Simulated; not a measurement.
# λ, α²F and ρ(T) of TiCr2 in the C11b ordering, part 2 of 4

The plan: relax TiCr2 in the C11b ordering, check its phonons, and, if the lattice is stable, compute its Eliashberg function and ρ(T).

DFT PBEsol, scalar-relativistic, plane waves, PAW.

So far. Step 2 (Rough relaxation): The largest force is now 0.048 eV/Å and the largest stress component 0.23 GPa.

The structure was built from a prototype and need not be the compound's stable phase.

### Step 3. Relaxation

Lattice constant and positions set the bands and the force constants, so the cell is relaxed first.

The input, input.yaml:

```yaml
crystal:
  lattice:
    - [2.8930970118, 0.0, 0.0]
    - [0.0, 2.8930970118, 0.0]
    - [1.4465485059, 1.4465485059, 4.5193811914]
  atoms:
    - { symbol: Ti, position: [0.0, 0.0, 0.0] }
    - { symbol: Cr, position: [0.6806226863, 0.6806226863, 0.6387546274] }
    - { symbol: Cr, position: [0.3193773137, 0.3193773137, 0.3612453726] }
kpoints:
  mp_grid: { grid: [10, 10, 10] }
hamiltonian:
  xc: pbesol
scf:
  occupations: { method: gaussian, width: 0.1 }
output:
  forces: true
  stress: true
  eigenvalues: true
  write_density: true
  write_potential: true
  elf: true
  volumetric_format: npy
relax:
  adjacent_minimum: "off"
  f_tol: 0.005
  max_steps: 80
  cell: { stress_tol: 0.05 }
```

Started as:

```console
$ dft run input.yaml --threads 4 --pin off --max-ram 8192MiB --backend cpu --events-out ev --progress --plain --runs-dir out
```

Numbers of over 12 decimals in the logs are rounded to 6 here.

Output:

```text
[the first part of the log is left out]
  E_paw        = -3358.693769  (= ΣΔE_a)
  E_vpaw       = -651.843588  (= ΣTr[D̂ρ^β])
  E_aug_tail   = 0.000733  (compensation charges beyond the density's cutoff)
  E_ewald      = -4737.543451
  E_core_change = 0.459383  (= ΣΔE_core)
  E_smearing   = -0.017671  (= −TS)
  E_closure    = -0.000000  (closes the sum)
  Σ components = -9172.348651   (vs F -9172.348651, Δ=0.00e0)
--- Forces (eV/Å), atoms counted from 1 ---
  atom   1  Ti     0.00000000     0.00000000     0.00000000
  atom   2  Cr     0.00000000     0.00000000     0.00196041
  atom   3  Cr     0.00000000     0.00000000    -0.00196041
  max |Σ_I F_I| component: 4.34e-19 eV/Å
--- Stress (GPa, compression-positive) ---
        0.009668       0.000000       0.000000
        0.000000       0.009668       0.000000
        0.000000       0.000000       0.001305
  P = ⅓ Tr σ = 0.0069 GPa (0.069 kbar)
--- Band table (eV; the first three rows and the last of 102) ---
[...]
--- Relaxed structure (3 steps of the walk, 3 accepted, 1 SCFs on fresh bases) ---
[...]
cell:  # Å, volume = 37.8265 Å³
    - [2.891023, 0, 0.0]
    - [0.0, 2.891023, 0.0]
    - [1.445511, 1.445511, 4.525778]
  atoms:
    - { symbol: Ti, position: [0, 0, 0.0] }
    - { symbol: Cr, position: [0.680523, 0.680523, 0.638955] }
    - { symbol: Cr, position: [0.319477, 0.319477, 0.361045] }
```

The job ended after 4.6 s (4 threads of Intel Xeon Platinum 8488C (Sapphire Rapids), shared host; peak memory 0.5 GiB).

The steps of the relaxation:

```csv
step,energy less that of the first step (eV),largest force component (eV/Å),pressure (GPa),volume (Å³)
1,0.0000,0.0348,0.04,37.83
2,-0.0001,0.0102,0.01,37.82
3,-0.0001,0.0020,0.01,37.83
4,-0.0001,0.0020,0.01,37.83
```

The log counts 1 steps on a newly chosen plane-wave basis, not all of them marked here; energy and pressure can jump at such steps.

```csv
"conventional cell, symmetrised",before,after,change
a (Å),2.893,2.891,-0.1 %
b (Å),2.893,2.891,-0.1 %
c (Å),9.039,9.052,+0.1 %
volume (Å³/atom),12.61,12.61,-0.0 %
```

The relaxed structure:

```cif
data_structure
_symmetry_space_group_name_H-M 'P 1'
_symmetry_Int_Tables_number 1
_cell_length_a 2.8910
_cell_length_b 2.8910
_cell_length_c 4.9661
_cell_angle_alpha 73.077
_cell_angle_beta 73.077
_cell_angle_gamma 90.000
_cell_volume 37.83
loop_
_atom_site_label
_atom_site_type_symbol
_atom_site_fract_x
_atom_site_fract_y
_atom_site_fract_z
_atom_site_occupancy
Ti1 Ti 0.00000 0.00000 0.00000 1
Cr2 Cr 0.68052 0.68052 0.63895 1
Cr3 Cr 0.31948 0.31948 0.36105 1
```

Numbers from this step:

```
pressure : 0.006880 GPa
```

ELF in the ac plane of the conventional cell at fractional y = 0.000, with atoms of Ti and Cr within 0.2 Å of it. It is the smooth field of the valence electrons, not physical close to the nuclei.

Ten even steps from '_' (0.12) to '@' (0.93), each cell a mean:
```
::--++==..__..::..__::++++--
====--..__..--==--....::--==
______..::--======--::..____
::::--================----::
__..::----==------==--::....
::::......::------::......::
%%##**::__..::--::..__--**%%
@@@@##==____::--::__..++%%@@
####++::__..--==--....--**##
::........--======::......::
....::::--------------::::..
++++++==--::::..::--====++++
----====----::::::----====--
____....::--======--::..____
====--....::====--::....--==
@@%%##--____::--::__..==##@@
@@@@##--____::--::__..==##@@
**++==..__..------....::==++
____....::----------::....__
..::--======------====----::
....::----==========--::....
..........--======::..__....
==++++--....::--::__..--++++
__::==++::__....____::++==..
```
Columns run along a (2.9 Å), rows up along c (9.1 Å), edges of the conventional cell, whose origin can differ from the input's. Atoms in or near the plane, at fractional coordinates: Ti at (0.00, 0.00), Cr at (0.00, 0.32), Cr at (0.00, 0.68).

Electrostatic potential energy in the ac plane of the conventional cell at fractional y = 0.000, with atoms of Ti and Cr within 0.2 Å of it. With pseudopotentials it is smooth inside the atoms' cores, unlike the true potential.

Values in eV, 24 rows by 14 columns, each cell a mean:
```
-20 -20 -17 -10   2  12  16  17  16  11  -1 -12 -18 -20
-12 -10  -5   3  11  16  18  18  17  15  10   1  -6 -11
  9  10  12  15  17  18  19  19  19  18  17  14  12   9
 17  18  18  19  19  19  19  19  19  19  19  18  18  18
 13  14  16  17  18  19  19  19  19  19  18  17  15  14
 -9  -7  -1   8  14  17  18  19  18  17  13   6  -2  -8
-23 -22 -19  -9   5  14  18  19  17  13   2 -12 -20 -22
-22 -23 -23 -16   0  12  17  18  17  11  -4 -18 -23 -23
-22 -21 -18  -8   6  15  18  19  18  14   3 -11 -19 -22
 -7  -4   2   9  15  17  19  19  18  17  14   7   0  -5
 15  15  16  17  18  18  18  18  18  18  18  17  16  15
 19  19  19  19  18  18  17  17  17  18  19  19  19  19
 18  18  19  19  18  18  18  17  18  18  18  19  19  18
  7   9  12  15  17  18  18  18  18  18  17  14  11   8
-17 -14  -8   2  12  16  18  19  18  16  10  -1 -10 -15
-23 -23 -21 -13   2  13  18  19  17  12  -2 -16 -22 -23
-23 -23 -22 -15   1  13  17  18  17  11  -3 -17 -22 -23
-20 -18 -13  -2  10  16  18  19  18  15   7  -5 -14 -19
  2   5   9  14  17  18  19  19  19  18  16  13   8   4
 17  17  18  18  19  19  19  19  19  19  19  18  18  17
 15  16  17  18  18  19  19  19  19  19  18  17  17  16
 -1   1   5  11  15  17  18  19  18  17  14  10   5   1
-18 -16 -12  -4   7  14  17  18  17  13   5  -6 -13 -17
-21 -20 -19 -12   0  11  16  17  15   9  -4 -15 -19 -20
```
Columns run along a (2.9 Å; values clipped at the 3rd and 97th percentile), rows up along c (9.1 Å), edges of the conventional cell, whose origin can differ from the input's. Atoms in or near the plane, at fractional coordinates: Ti at (0.00, 0.00), Cr at (0.00, 0.32), Cr at (0.00, 0.68).

Valence density in the ac plane of the conventional cell at fractional y = 0.000, with atoms of Ti and Cr within 0.2 Å of it. It is the smooth field of the valence electrons, not physical close to the nuclei.

Ten steps, logarithmic in the rise over the least value, from '_' (0 e/Å³) to '@' (21 e/Å³), each cell a mean:
```
%%##**++::__________--++####
++++==::..__________..::==++
....______________________..
____________________________
..________________________..
====--::..__________..::--==
%%%%**==::..______..::++##%%
@@@@%%++::..______..--**%%@@
%%##**==..________..::==**%%
==--::..____________....----
____________________________
____________________________
____________________________
......__________________....
**++==::..__________..--++**
@@%%##++::..______..--++##@@
@@@@##++::..______..--**%%@@
##**++--....______..::==++**
::::....____________....::::
____________________________
____________________________
--::::..______________..::--
##**++--..__________::==++**
%%%%##++::________..--**##%%
```
Columns run along a (2.9 Å), rows up along c (9.1 Å), edges of the conventional cell, whose origin can differ from the input's. Atoms in or near the plane, at fractional coordinates: Ti at (0.00, 0.00), Cr at (0.00, 0.32), Cr at (0.00, 0.68).

The largest force is now 0.0020 eV/Å and the largest stress component 0.0097 GPa.

### Step 4. Relaxing tightly for phonons

Residual forces and stress shift phonon frequencies, so the cell is relaxed again, with tight thresholds and the mesh and smearing of this input.

The input, input.yaml:

```yaml
crystal:
  lattice:
    - [2.8910227022, 0.0, 0.0]
    - [0.0, 2.8910227022, 0.0]
    - [1.4455113511, 1.4455113511, 4.5257783771]
  atoms:
    - { symbol: Ti, position: [0.0, 0.0, 0.0] }
    - { symbol: Cr, position: [0.6805227426, 0.6805227426, 0.6389545147] }
    - { symbol: Cr, position: [0.3194772574, 0.3194772574, 0.3610454853] }
kpoints:
  mp_grid: { grid: [9, 9, 9] }
hamiltonian:
  xc: pbesol
scf:
  occupations: { method: methfessel_paxton, width: 0.2 }
output:
  forces: true
  stress: true
  eigenvalues: true
relax:
  adjacent_minimum: "off"
  f_tol: 0.001
  max_steps: 60
  cell: { stress_tol: 0.01 }
```

Output:

```text
[the first part of the log is left out]
  E_paw        = -3358.681564  (= ΣΔE_a)
  E_vpaw       = -651.821863  (= ΣTr[D̂ρ^β])
  E_aug_tail   = 0.000733  (compensation charges beyond the density's cutoff)
  E_ewald      = -4737.846475
  E_core_change = 0.459383  (= ΣΔE_core)
  E_smearing   = -0.002840  (= −TS)
  E_closure    = -0.000000  (closes the sum)
  Σ components = -9172.338562   (vs F -9172.338562, Δ=0.00e0)
--- Forces (eV/Å), atoms counted from 1 ---
  atom   1  Ti     0.00000000    -0.00000000     0.00000000
[...]
0.000000      -0.001970       0.000000
        0.000000       0.000000      -0.000946
  P = ⅓ Tr σ = -0.0016 GPa (-0.016 kbar)
--- Band table (eV; the first three rows and the last of 75) ---
[...]
--- Relaxed structure (3 steps of the walk, 3 accepted, 1 SCFs on fresh bases) ---
[...]
cell:  # Å, volume = 37.8255 Å³
    - [2.890982, 0, 0.0]
    - [0, 2.890982, 0.0]
    - [1.445491, 1.445491, 4.525784]
  atoms:
    - { symbol: Ti, position: [0, 0, 0.0] }
    - { symbol: Cr, position: [0.680460, 0.680460, 0.639079] }
    - { symbol: Cr, position: [0.319540, 0.319540, 0.360921] }
```

Wall time 3 s (4 threads); peak memory 0.48 GiB.

Little changed from the start: no atom moved by 0.005 Å and no cell edge by 0.1 %.

Numbers from this step:

```yaml
pressure: -0.001628 GPa
```

The largest force is now 5.2e-5 eV/Å and the largest stress component 0.0020 GPa, small enough for phonons.

### Step 5. Phonons by linear response: q 2×2×2, k 6×6×6

Before any scattering is computed, the phonons show whether the structure is a minimum.

The input, input.yaml:

```yaml
crystal:
  lattice:
    - [2.89098164, 0.0, 0.0]
    - [0.0, 2.89098164, 0.0]
    - [1.44549082, 1.44549082, 4.5257837268]
  atoms:
    - { symbol: Ti, position: [0.0, 0.0, 0.0] }
    - { symbol: Cr, position: [0.6804603127, 0.6804603127, 0.6390793745] }
    - { symbol: Cr, position: [0.3195396873, 0.3195396873, 0.3609206255] }
kpoints:
  mp_grid: { grid: [6, 6, 6] }
hamiltonian:
  xc: pbesol
scf:
  occupations: { method: methfessel_paxton, width: 0.2 }
output:
  eigenvalues: true
phonons:
  method: dfpt
  qmesh: [2, 2, 2]
  temperatures: { t_max: 1000, t_step: 50 }
  qpath:
    path:
      - [[0.0, 0.0, 0.0], [0.5, 0.5, 0.5], [0.5, 0.5, 0.75], [0.5, 0.0, 0.5], [0.0, 0.0, 0.0], [0.0, 0.0, 0.5], [0.44899496, 0.0, 0.72449748]]
      - [[0.55100504, 0.0, 0.27550252], [0.0, 0.0, 0.0]]
      - [[0.5, 0.5, 0.5], [0.55100504, 0.44899496, 0.5]]
      - [[0.44899496, 0.44899496, 0.94899496], [0.0, 0.0, 0.5]]
    npoints: 10
```

Output:

```text
Warning: phonons: the dynamical matrix that this run interpolates holds no multipole term above the dipole-dipole one, and a site of this crystal is no centre of inversion, so its interpolated transverse optical and acoustic branches and sound speeds can stay off near Gamma, and the density of states and the thermodynamics with them. What a run solves at a wave vector of phonons.qpoints, Gamma apart, where the deck admits one, is free of this, and under fd what a larger phonons.supercell samples
[...]
Crystal: 3 atoms, lattice volume = 37.825 Å³
Basis set: ecut = 420 eV, 731 PW (Γ), exchange–correlation on 72×72×72 points (8 copies of the dense FFT grid, shifted against one another)
Bands: 24, of which v1, the nominal top of the filled ones, is band 20 counted from 1 (19 counted from 0)
Symmetry: 16 space group operations
k-points: 30 of 216
[...]
SCF iter   1: F=—  HF=-9172.346688 eV  |F-HF|=—  |Δ(HF+E_count)|=         —  Δρ=1.14e-2  dr2=9.18e-2  ethr=1.77e-3  ⟨swp⟩=4.1  Hψ=4756  notcnv=0
automatic band count: the SCF goes on with 28 bands, as 24 were too few: they end inside the smearing window of the response
[...]
SCF iter   2: F=—  HF=-9172.340572 eV  |F-HF|=—  |Δ(HF+E_count)|=   6.12e-3  S|Δr|=    0.00e0  Δρ=6.66e-3  dr2=3.53e-2  ethr=2.30e-4  ⟨swp⟩=1.0  Hψ=1081  notcnv=0
[...]
SCF iter  10: F=-9172.337203 eV  HF=-9172.337203 eV  |F-HF|=0.00e0  |Δ(HF+E_count)|=  1.64e-11  S|Δr|=    0.00e0  Δρ=1.03e-7  dr2=4.60e-12  ethr=1.00e-12  ⟨swp⟩=7.3  Hψ=3267  notcnv=0
SCF 1 converged in 10 iterations: F = -9172.337203 eV  dr2 = 4.60e-12
[...]
SCF iter   1: F=—  HF=-9172.337199 eV  |F-HF|=—  |Δ(HF+E_count)|=         —  Δρ=1.54e-7  dr2=8.20e-12  ethr=1.25e-8  ⟨swp⟩=3.0  Hψ=4197  notcnv=0
eigensolver tolerance schedule: the retry pair's looser diagonalisation over-reported the residual by 610845.76 of it (diagonalisation noise at an unbounded share of the residual, at the tolerance the schedule requests for it); recorded, not acted on — ethr = c·dr2/N_el stays at c = 1.0e-1
[...]
SCF iter   2: F=—  HF=-9172.337203 eV  |F-HF|=—  |Δ(HF+E_count)|=   3.85e-6  S|Δr|=    0.00e0  Δρ=4.13e-8  dr2=4.78e-13  ethr=1.00e-12  ⟨swp⟩=3.5  Hψ=2118  notcnv=0
SCF iter   3: F=-9172.337203 eV  HF=-9172.337203 eV  |F-HF|=1.82e-12  |Δ(HF+E_count)|=  1.82e-12  S|Δr|=    0.00e0  Δρ=2.59e-8  dr2=2.29e-13  ethr=1.00e-12  ⟨swp⟩=1.0  Hψ=1570  notcnv=0
SCF 2 converged in 3 iterations: F = -9172.337203 eV  dr2 = 2.29e-13
phonons: the bands overlap, so this run is a metal and interpolates without the dipole-dipole term. If the crystal is really an insulator or semiconductor, its LO-TO splitting is missing
NSCF: frozen V_eff on 30 k-points
[...]
DFPT response loops at q = (0, 0, 0) (fractional): preconditioner auto → Kerker (q_TF=auto, 2.754 Å⁻¹) (partly filled bands, converged f_vac=0.000); β = 1.00, the filter's whole step (`scf.mixing.beta` (0.50) is not read by the response loops under this deck's `scf.mixing.preconditioner`; to damp them name `kerker` or `kerker_dos`, under which they read `scf.mixing.beta`, and type it under 1.00, their step now; both keys bind the ground state too); Broyden in place of MSR1
[...]
SCF converged after 10 iterations
Stability not checked: this state was not tested for a lower state beside it, because cold or Methfessel-Paxton smearing, or corrected tetrahedra, fill the levels in a way that the test cannot read (fill_not_monotonic; see scf.lower_state_search)
Free energy (F): -9172.337203 eV
[...]
Internal energy: -9172.338272 eV  (E = F + TS)
E sigma→0 (E₀):  -9172.337470 eV
Entropy (-TS):   0.001069 eV (0.356 meV/atom)
Fermi energy:    17.641569 eV
[...]
--- Band table (eV; the first three rows and the last of 30) ---
  k-point 0: bands = [... 16 lower, 16.0558, 17.4518, 17.4993, 17.4993, 18.7673, 18.7673, 19.6127, 19.8201, ... 4 higher]
  k-point 1: bands = [... 16 lower, 16.4448, 17.4911, 17.4993, 17.4993, 18.4764, 18.4764, 19.4209, 19.7367, ... 4 higher]
  k-point 2: bands = [... 16 lower, 17.2361, 17.5110, 17.5110, 17.5781, 18.0939, 18.0939, 18.8847, 19.5372, ... 4 higher]
  k-point 29: bands = [... 16 lower, 15.9840, 16.0805, 16.3995, 17.9061, 18.8881, 19.2370, 19.5900, 19.5998, ... 4 higher]
--- Phonons (Γ-DFPT): 4 representative perturbations + reference (Σ response iterations 14) ---
  ASR residual: 4.141e-5 → 0.000e0 eV/Å²; symmetrization residual: 4.769e-6 eV/Å²
  ASR residual per site (eV/Å²): 2.84e-5 4.14e-5 4.14e-5
  Γ frequencies (cm⁻¹): 0.00 0.00 0.00 230.38 230.38 247.81 247.81 279.37 342.13
--- Phonons (arbitrary-q DFPT): 4 irreducible q on the 2×2×2 mesh ---
  q = [0.0000, 0.0000, 0.0000] (star 1, of the zone-centre solve; hermiticity 7.04e-7, symmetrization 8.25e-13): -0.00 -0.00 0.00 230.38 230.38 247.81 247.81 279.37 342.13
  q = [0.0000, 0.0000, -0.5000] (star 1, 4 solved perturbations in 152 linear systems a pass and spin channel, the states on 46 of 216 k-point pairs; hermiticity 1.45e-6, symmetrization 1.94e-12): 35.20 35.20 118.74 118.74 192.76 280.80 294.37 294.37 319.71
  q = [0.0000, -0.5000, 0.0000] (star 4, 6 solved perturbations on 68 of 216 k-point pairs; hermiticity 5.07e-5, symmetrization 1.08e-4): 160.74 194.44 197.79 224.78 227.48 233.81 295.88 300.26 326.20
[...]
sum rule: each row above includes the acoustic sum rule's correction from the zone centre's row sums; it moved no ω² by more than (0.47 cm⁻¹)²
  mesh force constants: q→R imaginary residual 1.43e-17; ASR residual 4.141e-5 → 0.000e0 eV/Å²; symmetrization residual 3.553e-15 eV/Å²
  interpolated dispersion: 94 rows × 9 modes
  density of states and harmonic sums: on the 22×22×14 q-mesh, interpolated from the force constants of a 2×2×2 supercell (no non-analytic term)
  largest difference from the sums on the solved wave vectors: F 3.93e-2 eV, S 7.11e-5 and C_V 3.18e-5 eV/K
  zero-point energy: 0.131426 eV/cell   skipped modes (ω ≤ 0): 16, of them read as no rigid motion or as one in doubt: 13 (5.313e-3 modes/cell left out, lowest -21.62 cm⁻¹)   left out of the sums: 6.40e-4 of the cell's modes: C_V's classical limit lies that fraction below 3 k_B per atom; for a crystal, a wire or a layer, F and S can be off by more, and a phonons.interpolated_qmesh denser along its periods is the remedy for the sampling
```

Elapsed: 20 s, on 4 threads; peak memory 0.7 GiB.

This step gave:

```
zero point energy                                                              : 0.1314 eV/cell
share of imaginary modes in the plain interpolation between solved wavevectors : 7.00e-4
highest frequency, solved or plainly interpolated                              : 342.1 cm⁻¹
Debye temperature (second moment)                                              : 450 K
```

Solved on the 2×2×2 mesh alone; all other wavevectors are interpolated. Phonon branches along the path, in cm⁻¹:

```csv
point,branch 1,branch 2,branch 3,branch 4,branch 5,branch 6,branch 7,branch 8,branch 9
Γ,0,0,0,230,230,248,248,279,342
halfway,156,190,196,243,247,256,275,290,292
X,228,236,240,241,247,276,278,278,296
halfway,229,236,237,240,252,268,278,285,295
P,232,232,236,240,260,260,278,291,291
halfway,216,216,218,236,242,253,287,287,299
N,161,194,198,225,228,234,296,300,326
halfway,74,112,202,219,236,249,272,298,311
Γ,0,0,0,230,230,248,248,279,342
halfway,-22,-22,130,172,172,281,281,283,331
M,35,35,119,119,193,281,294,294,320
halfway,115,155,156,185,206,264,274,298,319
S,169,206,206,211,213,241,280,300,334
jump to S0,169,206,206,211,213,241,280,300,334
halfway,77,106,219,228,244,250,268,297,308
Γ,0,0,0,230,230,248,248,279,342
jump to X,228,236,240,241,247,276,278,278,296
halfway,228,235,240,243,248,276,278,278,296
R,228,231,237,245,249,276,276,278,294
jump to G,228,231,237,245,249,276,276,278,294
halfway,174,178,185,215,224,265,285,290,292
M,35,35,119,119,193,281,294,294,320
```

The phonon branches as a text plot (rows in cm⁻¹; labels by their first letter):

```
    335 |***                     ******      **     ***
    319 |   *             *****        *** **  **  *           **
    304 |    *           * ******         **   ****           *
    289 |  *******************   **   ***** *****  *** ** *******
    274 |**   **********      ***  **** ***** *  **   ****** ****
    259 |   ******  *** *     *  ** *      ***     **   *****
    244 |******************    **  *         ************ **
    228 |***    **************** ****        ************  **
    213 |      **       ***   ***          ** ***        ** **
    198 |     *          *****  *    *  *** ****           * ****
    183 |     **          *  *         *   * *     *        *
    168 |    *             **         *     *** *           ***
    153 |     *              **           **   * *           **
    137 |   *                  *       *  * *   *   *          *
    122 |   **                   *    * ** *      *           * *
    107 |                     * *         *      *
     92 |  **                  *  *               *  *         *
     77 |                       *    *    *        *
     62 |  *                     *                 **           *
     46 | *                      ***     *          **          *
     31 | *                       * *   *            *
     16 |                          *   *
      1 |*                          *                 *
    -14 |                            **
         Γ         X P      N       Γ   M     S|S    ΓR|G       M
```

Lowest modes at the softest wavevector of the mesh. Modes at q = (0.000, 0.000, 0.500), with each element's share of the kinetic energy:

```csv
mode,frequency (cm⁻¹),Ti %,Cr %
1,35.2,59,41
2,35.2,59,41
3,118.7,0,100
4,118.7,0,100
5,192.8,0,100
6,280.8,95,5
```

Displacements in mode 1 (35.2 cm⁻¹), the largest set to 1, in the home cell:
```
Ti1  0.87  1.00  0.00
Cr2 -0.49 -0.57  0.00
Cr3  0.49  0.57  0.00
```

Displacements in mode 5 (192.8 cm⁻¹), the largest set to 1, in the home cell:
```
Ti1 0.00 0.00 0.00
Cr2 0.00 0.00 1.00
Cr3 0.00 0.00 1.00
```

Among the solved wavevectors the lowest mode, translations apart, is 35.2 cm⁻¹, so these are real on this k mesh.

[end of part 2 of 4]

[Logs are printed without paths, hosts, clocks, repeated set-up lines and the standing remarks that a program may print on its own settings, such as how far it seeks lower states.]

[Hosts, paths, dates, database ids (printed as entryN), source tags and the programs' standing remarks are cut or masked in the printed files.]
